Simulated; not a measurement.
# MoS2/WS2 (heterobilayer): band gap by G0W0 on PBE, part 2 of 2

How far does one-shot GW move the PBE gap of MoS2/WS2 (heterobilayer)?

PBE, then G0W0 on it, plane waves, PAW. Known limits of the many-body steps: finite bands, screening cutoff and k mesh; no spin-orbit coupling in G0W0.

So far. Step 2 (Relaxing the structure): The program's warnings for this run: band table not solved further. Step 3 (Bands along the symmetry lines): Over mesh and path the gap is 1.429 eV, from k = Γ to k = (0.333, 0.333, 0.000). The least direct gap found is 1.551 eV, at k = (0.333, 0.333, 0.000).

### Step 4. The quasiparticle correction

G0W0 replaces the xc potential by a self-energy built once from the orbitals of the start. Levels are corrected in the window of bands that the input names, at points of the mesh.

This step: G0W0 on PBE, plane waves, PAW.

File input.yaml:

```yaml
crystal:
  lattice:
    - [3.1545418407, 0.0, 0.0]
    - [-1.5772709203, 2.7319133713, 0.0]
    - [0.0, 0.0, 42.8]
  atoms:
    - { symbol: Mo, position: [0.3333333333, 0.6666666667, 0.4223355719] }
    - { symbol: S, position: [0.6666666667, 0.3333333333, 0.4589079125] }
    - { symbol: S, position: [0.6666666667, 0.3333333333, 0.3857211132] }
    - { symbol: W, position: [0.0, 0.0, 0.5774157734] }
    - { symbol: S, position: [0.6666666667, 0.3333333333, 0.6142788868] }
    - { symbol: S, position: [0.6666666667, 0.3333333333, 0.5405943044] }
  periodic: [true, true, false]
kpoints:
  mp_grid: { grid: [9, 9, 1] }
hamiltonian:
  xc: pbe
scf:
  occupations: { method: fixed }
  convergence: { dr2_threshold: 1.0e-10 }
gw:
  n_empty_bands: 599
  ecut_chi: 80.0
  qp_bands: [v2, c2]
  qp_kpoints: band_edges
  screening: { model: contour_deformation }
```

The run is started by

```sh
> dft run input.yaml --threads 3 --pin off --max-ram 64512MiB --backend cuda --events-out ev --progress --plain --runs-dir out --devices 1 --max-vram 24GiB  # rebuilt from the run's record
```

Numbers of over 12 decimals in the logs are rounded to 6 here.

Output:

```text
GPUs: using 1 of 1 available (devices: 1).
[...]
GPU FFT provider: cuFFT
GPU libraries: cuBLAS 13.8.2, cuFFT 12.4.0, cuSOLVER 12.3.4
Crystal: 6 atoms, lattice volume = 368.848 Å³
Basis set: ecut = 420 eV, 7127 PW (Γ)
Bands: 32, of which v1, the nominal top of the filled ones, is band 26 counted from 1 (25 counted from 0)
Symmetry: 6 space group operations
[...]
k-points: 12 of 81 (time reversal used)
[...]
GPU buffer pool allocated for 165888 grid points (all kernels)
[...]
SCF iter   1: F=—  HF=-18954.179527 eV  |F-HF|=—  |Δ(HF+E_count)|=         —  Δρ=3.14e-3  dr2=5.99e-2  ethr=1.77e-3  ⟨swp⟩=7.6  Hψ=2345  notcnv=0  defer=40
[...]
SCF iter  15: F=-18954.189994 eV  HF=-18954.189994 eV  |F-HF|=1.46e-11  |Δ(HF+E_count)|=  1.24e-10  Δρ=5.51e-8  dr2=3.38e-11  ethr=1.00e-12  ⟨swp⟩=11.8  Hψ=1884  notcnv=0
SCF 1 converged in 15 iterations: F = -18954.189994 eV  dr2 = 3.38e-11
[...]
the band table was solved once the SCF had ended and its energy, with any forces and stress, was formed, with the checks that follow a solve (2224 applications of the Hamiltonian). They found nothing against the state; the energy, forces and stress were not computed again (output.eigenvalues in the input reference)
[...]
NSCF: frozen V_eff on 12 k-points
G₀W₀ screening: q 1/12
[... further progress lines ...]
[...]
SCF converged after 15 iterations
Free energy (F): -18954.189994 eV
[...]
Internal energy: -18954.189994 eV  (E = F + TS)
E sigma→0 (E₀):  -18954.189994 eV
Fermi energy:    -5.571919 eV
[...]
--- Band table (eV; the first three rows and the last of 12) ---
[... rows of the band table ...]
--- G₀W₀: contour deformation, 7 samples at zero and on the imaginary axis and 2 off it, 81 q-points, 599 empty bands' worth ---
  eigenvalues of the whole cell's RPA ε∞ on this k-mesh (on a slab, of 1 + 4πα/V) = 1.2358, 4.7955, 4.7955; static W/v taken at q = 0 is 0.379440
  bands read: the sum over 625 bands ends inside a degenerate multiplet in 1 slot, whose members it reads at an even weight; the widest, k=0: bands 625 to 626 (counted from 1) at 1/2 each
  gw.qp_kpoints: band_edges: 9 of 12 stored k-points solved, in 1 pass; an edge of the gap read off the rows below is read off those points alone
    valence top: of the k-points left out ik 8 came nearest to being solved in a further pass, in band 25 (counted from 1, as in the quasiparticle table): it holds the edge there only if its correction is more favourable than any solved in that band by at least 0.572 eV; those differ by 0.203 eV
    conduction bottom: of the k-points left out ik 3 came nearest to being solved in a further pass, in band 28 (counted from 1, as in the quasiparticle table): it holds the edge there only if its correction is more favourable than any solved in that band by at least 0.344 eV; those differ by 0.212 eV
    ik  band        ε_KS         Σx   Σc(E_QP)       V_xc       Z   E_QP_lin       E_QP  E_QP is
     0    25     -6.1079   -18.3259     0.9913   -17.1989  0.7315    -6.2440    -6.2436  root
     0    26     -5.5719   -19.0015     0.8004   -18.0821  0.7389    -5.6911    -5.6909  root
     0    27     -3.0812   -13.7234    -4.0576   -18.4600  0.7288    -2.3898    -2.4021  root
     0    28     -3.0812   -13.7234    -4.0576   -18.4600  0.7288    -2.3898    -2.4021  root
     1    25     -6.1626   -18.6784     1.0443   -17.5172  0.7303    -6.2798    -6.2796  root
     1    26     -5.7327   -19.1922     0.9087   -18.1616  0.7382    -5.8549    -5.8546  root
     1    27     -3.3278   -13.4701    -3.8805   -17.9329  0.7275    -2.7363    -2.7455  root
     1    28     -3.2793   -13.7142    -4.0854   -18.4864  0.7326    -2.5803    -2.5925  root
     2    25     -6.5542   -19.1458     1.2378   -17.8167  0.7251    -6.6457    -6.6454  root
     2    26     -6.3548   -19.1833     1.1814   -17.8524  0.7345    -6.5047    -6.5043  root
     2    27     -3.8062   -13.1671    -3.7825   -17.5028  0.7354    -3.2459    -3.2530  root
     2    28     -3.4259   -14.4532    -3.9134   -19.0174  0.7205    -2.7633    -2.7751  root
     5    25     -6.3859   -19.1777     1.1853   -17.9020  0.7268    -6.4764    -6.4762  root
     5    26     -6.1164   -19.3434     1.1180   -18.0849  0.7364    -6.2572    -6.2569  root
     5    27     -3.7832   -13.1372    -3.7073   -17.3915  0.7357    -3.2294    -3.2363  root
     5    28     -3.4820   -13.5345    -3.9024   -18.0470  0.7385    -2.8631    -2.8719  root
     6    25     -6.7399   -19.6074     1.3524   -18.2095  0.7210    -6.7853    -6.7853  root
     6    26     -6.5937   -19.4586     1.3502   -17.9285  0.7340    -6.7743    -6.7736  root
     6    27     -3.9799   -13.4613    -3.7159   -17.7491  0.7363    -3.4007    -3.4080  root
     6    28     -3.6119   -13.7686    -3.7909   -18.1093  0.7411    -3.0554    -3.0622  root
     7    25     -6.5625   -19.1986     1.2840   -17.8388  0.7271    -6.6384    -6.6383  root
     7    26     -6.4903   -19.0015     1.3428   -17.4424  0.7390    -6.7076    -6.7066  root
     7    27     -3.6872   -14.7998    -4.0106   -19.4779  0.7250    -3.0081    -3.0198  root
     7    28     -3.2599   -15.6160    -4.4960   -20.8368  0.7141    -2.5178    -2.5352  root
     9    25     -6.5953   -19.6214     1.1916   -18.4310  0.7215    -6.5941    -6.5941  root
     9    26     -6.4615   -19.3009     1.2094   -17.9015  0.7374    -6.6522    -6.6514  root
     9    27     -3.8268   -13.7440    -3.7415   -18.0552  0.7345    -3.2496    -3.2571  root
     9    28     -3.3542   -13.7773    -3.7609   -18.0512  0.7420    -2.8351    -2.8412  root
    10    25     -6.2113   -19.2038     0.7790   -18.4460  0.7280    -6.1901    -6.1901  root
    10    26     -6.0774   -18.7933     0.8469   -17.7608  0.7442    -6.2636    -6.2630  root
    10    27     -3.7945   -16.0085    -3.9103   -20.6331  0.7206    -3.0671    -3.0802  root
    10    28     -3.2670   -15.7209    -3.8233   -20.0790  0.7390    -2.7256    -2.7323  root
    11    25     -5.9169   -19.2545     0.4616   -18.8599  0.7299    -5.8499    -5.8499  root
    11    26     -5.6946   -18.8241     0.5218   -18.1462  0.7471    -5.8512    -5.8508  root
    11    27     -4.1431   -16.2034    -3.6594   -20.5766  0.7263    -3.4182    -3.4295  root
    11    28     -3.7533   -15.8531    -3.5577   -19.9388  0.7471    -3.2200    -3.2253  root
```

Run time: 75 s. Hardware: 1 × NVIDIA H100 80GB HBM3 (shared by 3 runs) with 3 threads of AMD EPYC 7R13 (Zen 3), shared host; peak memory 3 GiB.

Numbers from this step:

```
bands summed                                    : 625
plane waves in the screening matrix             : 567
q-points in the mesh                            : 81
G0W0 gap over the corrected points              : 2.261 eV
k of the valence top                            : 0, 0, 0
k of the conduction bottom                      : 0.3333, 0.3333, 0
starting gap on the mesh                        : 1.429 eV
Z at the valence top                            : 0.7389
Z at the conduction bottom                      : 0.7263
least direct G0W0 gap over the corrected points : 2.420 eV
```

Over 9 of 12 irreducible mesh points the G0W0 gap is 2.261 eV, from k = Γ to k = (0.333, 0.333, 0.000). The PBE gap of this run on the mesh is 1.429 eV. The two states that bound the G0W0 gap lie that far apart at the start, so the correction of the gap is 2.261 − 1.429 = +0.832 eV.

Labels follow the order of the start: v1 is the top filled band, c1 the lowest empty one; levels that stay degenerate share a row, the window can cut a multiplet, doubted levels are not marked in this list, bands outside the window were not corrected, and the list may be a part of the corrected levels. Levels before and after the correction, in eV, zero at the valence-band top of each column:

```tsv
	conduction bottom	valence top
Kohn-Sham	1.43	0.00
G0W0	2.26	0.00
```

```tsv
	level	occupation	energy (eV)
Kohn-Sham	Γ v2	2	-0.536
Kohn-Sham	Γ v1	2	0.000
Kohn-Sham	Γ c1-c2	0	2.491
Kohn-Sham	(0.333 0.333 0) v2	2	-0.345
Kohn-Sham	(0.333 0.333 0) v1	2	-0.123
Kohn-Sham	(0.333 0.333 0) c1	0	1.429
Kohn-Sham	(0.333 0.333 0) c2	0	1.819
G0W0	Γ v2	2	-0.553
G0W0	Γ v1	2	0.000
G0W0	Γ c1-c2	0	3.289
G0W0	(0.333 0.333 0) v2	2	-0.159
G0W0	(0.333 0.333 0) v1	2	-0.160
G0W0	(0.333 0.333 0) c1	0	2.261
G0W0	(0.333 0.333 0) c2	0	2.466
```

The parts of the quasiparticle energy for the two states that bound the G0W0 gap, in eV on the run's own scale (QP = start + Σx + Σc − Vxc, with Σc at the quasiparticle energy):

```tsv
edge	k	band	start	Σx	Σc	Vxc	Z	QP
valence top	Γ	26	−5.572	−19.002	0.800	−18.082	0.739	−5.691
conduction bottom	(0.333, 0.333, 0.000)	27	−4.143	−16.203	−3.659	−20.577	0.726	−3.429
```

### Step 5. Spin-orbit coupling

This run has two-component orbitals with spin-orbit coupling.

This step: DFT, PBE with spin-orbit coupling, plane waves, PAW.

input.yaml, the sections that differ from step 4:

```yaml
kpoints:
  mp_grid: { grid: [9, 9, 1] }
  band_path:
    path: [[0.0, 0.0, 0.0], [0.5, 0.0, 0.0], [0.3333333333, 0.3333333333, 0.0]]
    npoints: 1
scf:
  occupations: { method: fixed }
  n_extra_bands: 12
magnetization:
  noncollinear: true
  spin_orbit: true
output:
  eigenvalues: true
  forces: true
  stress: true
# crystal, hamiltonian: as in step 4
# gw: removed
```

Output:

```text
[...]
GPUs: using 1 of 1 available (devices: 1).
[...]
non-collinear run that drives no moment, with spin-orbit: no starting moment large enough to seed its density (crystal.atoms[].spin), no starting occupations that ask for one, no magnetisation constraint and no magnetic field, so the semilocal B_xc is pinned to zero
[...]
GPU FFT provider: cuFFT
GPU libraries: cuBLAS 13.8.2, cuFFT 12.4.0, cuSOLVER 12.3.4
Crystal: 6 atoms, lattice volume = 368.848 Å³
Basis set: ecut = 420 eV, 7127 PW (Γ), exchange–correlation on 48×48×576 points (8 copies of the dense FFT grid, shifted against one another)
Bands: 64, of which v1, the nominal top of the filled ones, is band 52 counted from 1 (51 counted from 0)
Symmetry: 6 space group operations + 6 with time reversal
[...]
k-points: 12 of 81 (time reversal used)
Projection manifold: j_resolved (fully-relativistic pseudo-atomic orbitals)
[...]
GPU buffer pool allocated for 165888 grid points (all kernels)
[...]
SCF iter   1: F=—  HF=-18981.807687 eV  |F-HF|=—  |Δ(HF+E_count)|=         —  Δρ=3.80e-2  dr2=7.64e0  dr2_m=0.00e0 (ungated)  ethr=3.10e-3  |M|=0.00e0 ∫|m|=0.00e0 μB  |m|>n=0.0e0 m-floor=0.0e0 τ_xc=0.0e0  β_m=0.30  ⟨swp⟩=7.8  Hψ=4844  notcnv=0  defer=84
[...]
spin=Noncollinear: Resta preconditioning applied to the charge; magnetization (m_x, m_y, m_z) channels mix plain (no charge-response kernel on spin).
SCF iter   2: F=—  HF=-18980.303541 eV  |F-HF|=—  |Δ(HF+E_count)|=    1.50e0  Δρ=1.62e-2  dr2=1.27e0  dr2_m=0.00e0 (ungated)  ethr=3.10e-3  |M|=0.00e0 ∫|m|=0.00e0 μB  |m|>n=0.0e0 m-floor=0.0e0 τ_xc=0.0e0  β_m=0.33  ⟨swp⟩=4.6  Hψ=1825  notcnv=0  defer=86
[...]
SCF iter  14: F=-18979.974610 eV  HF=-18979.974610 eV  |F-HF|=6.04e-10  |Δ(HF+E_count)|=   8.77e-9  Δρ=9.48e-7  dr2=5.63e-9  dr2_m=0.00e0 (ungated)  ethr=1.92e-10  |M|=0.00e0 ∫|m|=0.00e0 μB  |m|>n=0.0e0 m-floor=0.0e0 τ_xc=0.0e0  ⟨swp⟩=21.1  Hψ=5649  notcnv=0
SCF 1 converged in 14 iterations: F = -18979.974610 eV  dr2 = 5.63e-9
[...]
SCF converged after 14 iterations
Magnetization: |M| = 0.0000 μB,  M = (+0.0000, +0.0000, +0.0000) μB
Absolute magnetization: 0.0000 μB (∫|m|)
  site 0: m = (+0.0000, +0.0000, +0.0000) μB, |m| = 0.0000 μB  (R = 0.99 Å)
  site 1: m = (+0.0000, +0.0000, +0.0000) μB, |m| = 0.0000 μB  (R = 0.99 Å)
  site 2: m = (+0.0000, +0.0000, +0.0000) μB, |m| = 0.0000 μB  (R = 0.99 Å)
  site 3: m = (+0.0000, +0.0000, +0.0000) μB, |m| = 0.0000 μB  (R = 0.99 Å)
  site 4: m = (+0.0000, +0.0000, +0.0000) μB, |m| = 0.0000 μB  (R = 0.99 Å)
  site 5: m = (+0.0000, +0.0000, +0.0000) μB, |m| = 0.0000 μB  (R = 0.99 Å)
Free energy (F): -18979.974610 eV
[...]
Internal energy: -18979.974610 eV  (E = F + TS)
E sigma→0 (E₀):  -18979.974610 eV
Fermi energy:    -5.476719 eV
[...]
--- Forces (eV/Å), atoms counted from 1 ---
  atom   1  Mo    -0.00000000    -0.00000000    -0.05460759
  atom   2  S     -0.00000000    -0.00000000     0.00793707
  atom   3  S     -0.00000000    -0.00000000    -0.11368958
  atom   4  W     -0.00000000    -0.00000000     0.05743864
  atom   5  S      0.00000000     0.00000000     0.10530849
  atom   6  S     -0.00000000     0.00000000    -0.00240171
  max |Σ_I F_I| component: 1.47e-5 eV/Å
--- 2D stress c σ (N/m, compression-positive) ---
        4.069681       0.000000       0.000000
        0.000000       4.069681       0.000000
        0.000000       0.000000       0.000000
  P = ½ c Tr σ = 4.0697 N/m
--- Band table (eV; the first three rows and the last of 12) ---
[... rows of the band table ...]
```

The job ended after 8.1 s (1 × NVIDIA H100 80GB HBM3 (shared by 3 runs) with 3 threads; peak memory 1.1 GiB).

This step gave:

```yaml
gap: 1.331 eV
valence_top_at: K
conduction_bottom_at: K
least_direct_gap: 1.331 eV
cell_height: 42.8 Å
thickness_between_outer_atoms: 9.782 Å
ionisation_potential_top_face: 5.467 eV
electron_affinity_top_face: 4.137 eV
```

Over mesh and listed points the gap is 1.331 eV, direct, at k = (0.333, 0.333, 0.000). PBE+SOC against PBE: 1.331 − 1.429 = −0.098 eV. Mesh, set of files and cutoff are the same, but the valence top lies at another k point, so this need not be the shift of one pair of states. The spin-orbit run sees mesh and listed points alone, so its gap is an upper bound: the coupling can move an edge off these points, the more so as this crystal has no centre of inversion, and the change over the zone, its sign included where it is small, is not known.

### Step 6. Side by side

Each gap is the least one over the points named; times are wall times on shared hosts, not benchmarks. A G0W0 time includes the run's own self-consistent start. Runs with listed points see these and the mesh alone, so an edge that moves elsewhere is missed.

```tsv
level	mesh	files, cutoff	bands summed, screening	points	gap (eV)	valence top	conduction bottom	least direct gap (eV)	time
PBE	9×9×1	soft_2 PAW, 420 eV	-	mesh and path	1.429	Γ	(0.333, 0.333, 0.000)	1.551	4 s
PBE+SOC	9×9×1	soft_2 PAW, 420 eV	-	mesh and listed points	1.331	(0.333, 0.333, 0.000)	(0.333, 0.333, 0.000)	1.331	8.1 s
G0W0@PBE	9×9×1	soft_2 PAW, 420 eV	625, 80 eV	9 of 12 irreducible mesh points	2.261	Γ	(0.333, 0.333, 0.000)	2.420	75 s
```

### Step 7. Results

```json
{
 "PBE gap over mesh and path": "1.429 eV, from k = Γ to k = (0.333, 0.333, 0.000)",
 "G0W0@PBE gap over 9 of 12 irreducible mesh points": "2.261 eV, from k = Γ to k = (0.333, 0.333, 0.000)",
 "PBE+SOC gap over mesh and listed points": "1.331 eV",
 "GW settings": "9×9×1 mesh, 599 empty bands, screening to 80 eV",
 "known limits": "finite bands, screening cutoff and k mesh; no spin-orbit coupling in G0W0"
}
```

In words: Over 9 of 12 irreducible mesh points the G0W0 gap is 2.261 eV, from k = Γ to k = (0.333, 0.333, 0.000). The PBE gap of this run on the mesh is 1.429 eV. The two states that bound the G0W0 gap lie that far apart at the start, so the correction of the gap is 2.261 − 1.429 = +0.832 eV. The valence state moves by −5.691 − (−5.572) = −0.119 eV and the conduction state by −3.429 − (−4.143) = +0.714 eV, on the run's own scale; how far single levels stand from their limit in bands is not shown. Both edges that PBE shows over mesh and path lie at k points where levels were corrected. Levels at other points were not corrected, so a lower G0W0 gap elsewhere in the zone is not ruled out. No second run with other bands and screening cutoff is shown, so the distance to the basis limit is not known. PBE+SOC against PBE: 1.331 − 1.429 = −0.098 eV. Mesh, set of files and cutoff are the same, but the valence top lies at another k point, so this need not be the shift of one pair of states. The spin-orbit run sees mesh and listed points alone, so its gap is an upper bound: the coupling can move an edge off these points, the more so as this crystal has no centre of inversion, and the change over the zone, its sign included where it is small, is not known. What spin-orbit coupling does to the G0W0 levels was not computed, so no sum with the G0W0 gap is formed. The G0W0 runs are scalar-relativistic. No pair of G0W0 runs that differ in the mesh alone is shown (9×9×1 is a supercell whose nearest images lie 28 Å apart), so the error from the mesh is not known here. G0W0 is shown with one set of atomic data (soft_2 PAW), so the error from the files is not known here.

[Paths, hosts, dates, memory and timing lines, banners, echoed tables and standing remarks are left out of the program output.]

[Logs are printed without paths, hosts, clocks, repeated set-up lines and the standing remarks that a program may print on its own settings, such as how far it seeks lower states.]

[Runs of the session that timed out or met a known fault of the program may be left out.]

[Cells called generated may have been cut or substituted from an entry of the Crystallography Open Database or the Materials Project.]

[Hosts, paths, dates, database ids (printed as entryN), source tags and the programs' standing remarks are cut or masked in the printed files.]
